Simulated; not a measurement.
# Quasiparticle gap of GeH (hydrogen-terminated (001) film, symmetric dihydride, 4 layers), part 2 of 2

Aim: the quasiparticle gap of GeH (hydrogen-terminated (001) film, symmetric dihydride, 4 layers), starting from PBEsol.

PBEsol, then G0W0 on it, plane waves, PAW. Known limits of the many-body steps: not at the basis limit; coarse mesh for a sheet; no spin-orbit coupling.

So far. Step 2 (The PBEsol band structure): The gap is direct, at Γ. Step 3 (The quasiparticle correction): The gap on the mesh goes from 1.89 eV to 2.92 eV, a correction of +1.04 eV, though a band edge has moved to another state.

**4. What spin-orbit coupling does to the gap**

Spin-orbit coupling can split or shift the edges; a non-collinear run measures by how much.

This step: DFT, PBEsol with spin-orbit coupling, plane waves, PAW; PAW set soft_1.

input.yaml reads:

```yaml
crystal:
  lattice:
    - [4.000810168, 0.0, 0.0]
    - [0.0, 4.000810168, 0.0]
    - [0.0, 0.0, 35.3]
  atoms:
    - { symbol: Ge, position: [0.0, 0.0, 0.4410317727] }
    - { symbol: Ge, position: [1.0, 0.5, 0.4800650384] }
    - { symbol: Ge, position: [0.5, 0.5, 0.5199349616] }
    - { symbol: Ge, position: [0.5, 1.0, 0.5589682273] }
    - { symbol: H, position: [0.3043042595, 1.0, 0.4145219567] }
    - { symbol: H, position: [0.6956957405, 1.0, 0.4145219567] }
    - { symbol: H, position: [0.1956957405, 1.0, 0.5854780433] }
    - { symbol: H, position: [0.8043042595, 0.0, 0.5854780433] }
  periodic: [true, true, false]
kpoints:
  mp_grid: { grid: [6, 6, 1] }
  band_path:
    path: [[0.0, 0.0, 0.0], [0.5, 0.0, 0.0], [0.5, 0.5, 0.0], [0.0, 0.5, 0.0]]
    npoints: 1
hamiltonian:
  xc: pbesol
  pseudopotentials: { kind: paw_fr, paw: { folder: soft_1 }, xc_functional: pbe }
scf:
  occupations: { method: fixed }
  n_extra_bands: 12
magnetization:
  noncollinear: true
  spin_orbit: true
output:
  eigenvalues: true
```

Run with:

```console
> dft run input.yaml --threads 3 --pin off --max-ram 92160MiB --backend cuda --events-out ev --progress --plain --runs-dir out --devices 1 --max-vram 13GiB
```

Numbers of over 12 decimals in the logs are rounded to 6 here.

Log:

```text
[...]
GPUs: using 1 of 1 available (devices: 1).
[...]
non-collinear run that drives no moment, with spin-orbit: no starting moment large enough to seed its density (crystal.atoms[].spin), no starting occupations that ask for one, no magnetisation constraint and no magnetic field, so the semilocal B_xc is pinned to zero
[...]
GPU FFT provider: cuFFT
GPU libraries: cuBLAS 13.8.2, cuFFT 12.4.0, cuSOLVER 12.3.4
Crystal: 8 atoms, lattice volume = 565.029 Å³
Basis set: ecut = 420 eV, 11037 PW (Γ)
Bands: 72, of which v1, the nominal top of the filled ones, is band 60 counted from 1 (59 counted from 0)
Symmetry: 8 space group operations + 8 with time reversal
[...]
k-points: 16 of 36
Projection manifold: j_resolved (fully-relativistic pseudo-atomic orbitals)
[...]
GPU buffer pool allocated for 174960 grid points (all kernels)
[...]
SCF iter   1: F=—  HF=-17076.682429 eV  |F-HF|=—  |Δ(HF+E_count)|=         —  Δρ=2.63e-2  dr2=3.35e0  dr2_m=0.00e0 (ungated)  ethr=3.10e-3  |M|=0.00e0 ∫|m|=0.00e0 μB  |m|>n=0.0e0 m-floor=0.0e0 τ_xc=0.0e0  β_m=0.30  ⟨swp⟩=6.0  Hψ=2583  notcnv=0  defer=124
[...]
spin=Noncollinear: Resta preconditioning applied to the charge; magnetization (m_x, m_y, m_z) channels mix plain (no charge-response kernel on spin).
SCF iter   2: F=—  HF=-17076.078231 eV  |F-HF|=—  |Δ(HF+E_count)|=   6.04e-1  Δρ=1.70e-2  dr2=1.41e0  dr2_m=0.00e0 (ungated)  ethr=3.10e-3  |M|=0.00e0 ∫|m|=0.00e0 μB  |m|>n=0.0e0 m-floor=0.0e0 τ_xc=0.0e0  β_m=0.57  ⟨swp⟩=2.2  Hψ=711  notcnv=0  defer=120
[...]
SCF iter   8: F=-17075.684909 eV  HF=-17075.684909 eV  |F-HF|=8.05e-8  |Δ(HF+E_count)|=   2.36e-7  Δρ=4.55e-6  dr2=7.70e-8  dr2_m=0.00e0 (ungated)  ethr=1.67e-10  |M|=0.00e0 ∫|m|=0.00e0 μB  |m|>n=0.0e0 m-floor=0.0e0 τ_xc=0.0e0  ⟨swp⟩=22.5  Hψ=4379  notcnv=0
SCF 1 converged in 8 iterations: F = -17075.684909 eV  dr2 = 7.70e-8
[...]
concurrent solve slots: 2 of 3 are kept, ahead of what memory takes: no pass of the eigensolver takes more rounds on 2
[...]
SCF converged after 8 iterations
Magnetization: |M| = 0.0000 μB,  M = (+0.0000, +0.0000, +0.0000) μB
Absolute magnetization: 0.0000 μB (∫|m|)
  site 0: m = (+0.0000, +0.0000, +0.0000) μB, |m| = 0.0000 μB  (R = 0.63 Å)
  site 1: m = (+0.0000, +0.0000, +0.0000) μB, |m| = 0.0000 μB  (R = 1.00 Å)
  site 2: m = (+0.0000, +0.0000, +0.0000) μB, |m| = 0.0000 μB  (R = 1.00 Å)
  site 3: m = (+0.0000, +0.0000, +0.0000) μB, |m| = 0.0000 μB  (R = 0.63 Å)
  site 4: m = (+0.0000, +0.0000, +0.0000) μB, |m| = 0.0000 μB  (R = 0.63 Å)
  site 5: m = (+0.0000, +0.0000, +0.0000) μB, |m| = 0.0000 μB  (R = 0.63 Å)
  site 6: m = (+0.0000, +0.0000, +0.0000) μB, |m| = 0.0000 μB  (R = 0.63 Å)
  site 7: m = (+0.0000, +0.0000, +0.0000) μB, |m| = 0.0000 μB  (R = 0.63 Å)
Free energy (F): -17075.684909 eV
[...]
Internal energy: -17075.684909 eV  (E = F + TS)
E sigma→0 (E₀):  -17075.684909 eV
Fermi energy:    -5.002573 eV
[...]
--- Band table (eV; the first three rows and the last of 16) ---
  k-point 0: bands = [... 56 lower, -5.1448, -5.1448, -5.0026, -5.0026, -3.1761, -3.1761, -3.0213, -3.0213, ... 8 higher]
  k-point 1: bands = [... 56 lower, -6.2059, -6.2059, -5.1266, -5.1266, -2.9549, -2.9549, -1.7918, -1.7918, ... 8 higher]
  k-point 2: bands = [... 56 lower, -6.4206, -6.4206, -5.3403, -5.3403, -2.9690, -2.9690, -2.3119, -2.3119, ... 8 higher]
  k-point 15: bands = [... 56 lower, -7.4696, -7.4696, -7.4696, -7.4696, -2.1137, -2.1137, -2.1137, -2.1137, ... 8 higher]
  ° read free of the cell's end (the report's vacuum.weakly_bound_levels)
```

Wall time 11 s (1 × NVIDIA H100 80GB HBM3 (shared by 6 runs) with 3 threads of AMD EPYC 7R13 (Zen 3), shared host); peak memory 1.1 GiB; 15 s of CPU time.

Numbers from this step:

```yaml
gap: 1.827 eV
valence_top_at: Γ
conduction_bottom_at: Γ
least_direct_gap: 1.827 eV
cell_height: 35.30 Å
thickness_between_outer_atoms: 6.035 Å
ionisation_potential_top_face: 5.003 eV
electron_affinity_top_face: 3.176 eV
```

The gap stands −0.06 eV against PBEsol.

With spin-orbit coupling the PBEsol gap goes from 1.891 eV to 1.827 eV, a change of −0.065 eV, read at the same corners and edge points and on the mesh. G0W0 puts an edge on another state, which the coupling shifts by another amount, so no sum is formed.

**5. Summary of results**

```
PBEsol gap           : 1.89 eV, direct
G0W0 gap on the mesh : 2.92 eV, from k = Γ to k = Γ
GW settings          : 4×4×1 mesh, 833 empty bands, screening to 75 eV, PAW set soft_1 files
known limits         : not at the basis limit; coarse mesh for a sheet; no spin-orbit coupling
```

The correction moves the gap on the mesh from 1.89 eV to 2.92 eV (+1.04 eV). The two states that bound the G0W0 gap shift by −0.49 and +0.38 eV on the run's own scale; in a sheet such absolute shifts are far from their band limit. G0W0 reorders the edges: its gap runs from Γ to Γ, states that lie 2.05 eV apart in PBEsol. Like for like they move by +0.87 eV; the correction varies over the zone, so a rigid shift is only rough here. Z is 0.74 and 0.75 at the edges, as usual for well-defined quasiparticles. The GW step took 40 s, about 2.2 times the 19 s of the PBEsol step. Bands and cutoff are finite, so the gap is not at the basis limit. The miss can reach some tenths of an eV and take either sign; the mesh is an error of its own. In a film the band edges may be surface states, so its gap need not approach the bulk's. At these cutoffs the gaps of films stand short of the band limit, often by tenths of an eV, while the trend with thickness is less touched. The mesh in the plane is coarse for a sheet; gap and any exciton binding can still move on denser ones. The many-body steps are scalar-relativistic: spin-orbit coupling is not in them.

[Paths, hosts, dates, memory and timing lines, banners, echoed tables and standing remarks are left out of the program output.]

[Logs are printed without paths, hosts, clocks, repeated set-up lines and the standing remarks that a program may print on its own settings, such as how far it seeks lower states.]

[Runs of the session that timed out or met a known fault of the program may be left out.]

[Cells called generated may have been cut or substituted from an entry of the Crystallography Open Database or the Materials Project.]

[Hosts, paths, dates, database ids (printed as entryN), source tags and the programs' standing remarks are cut or masked in the printed files.]
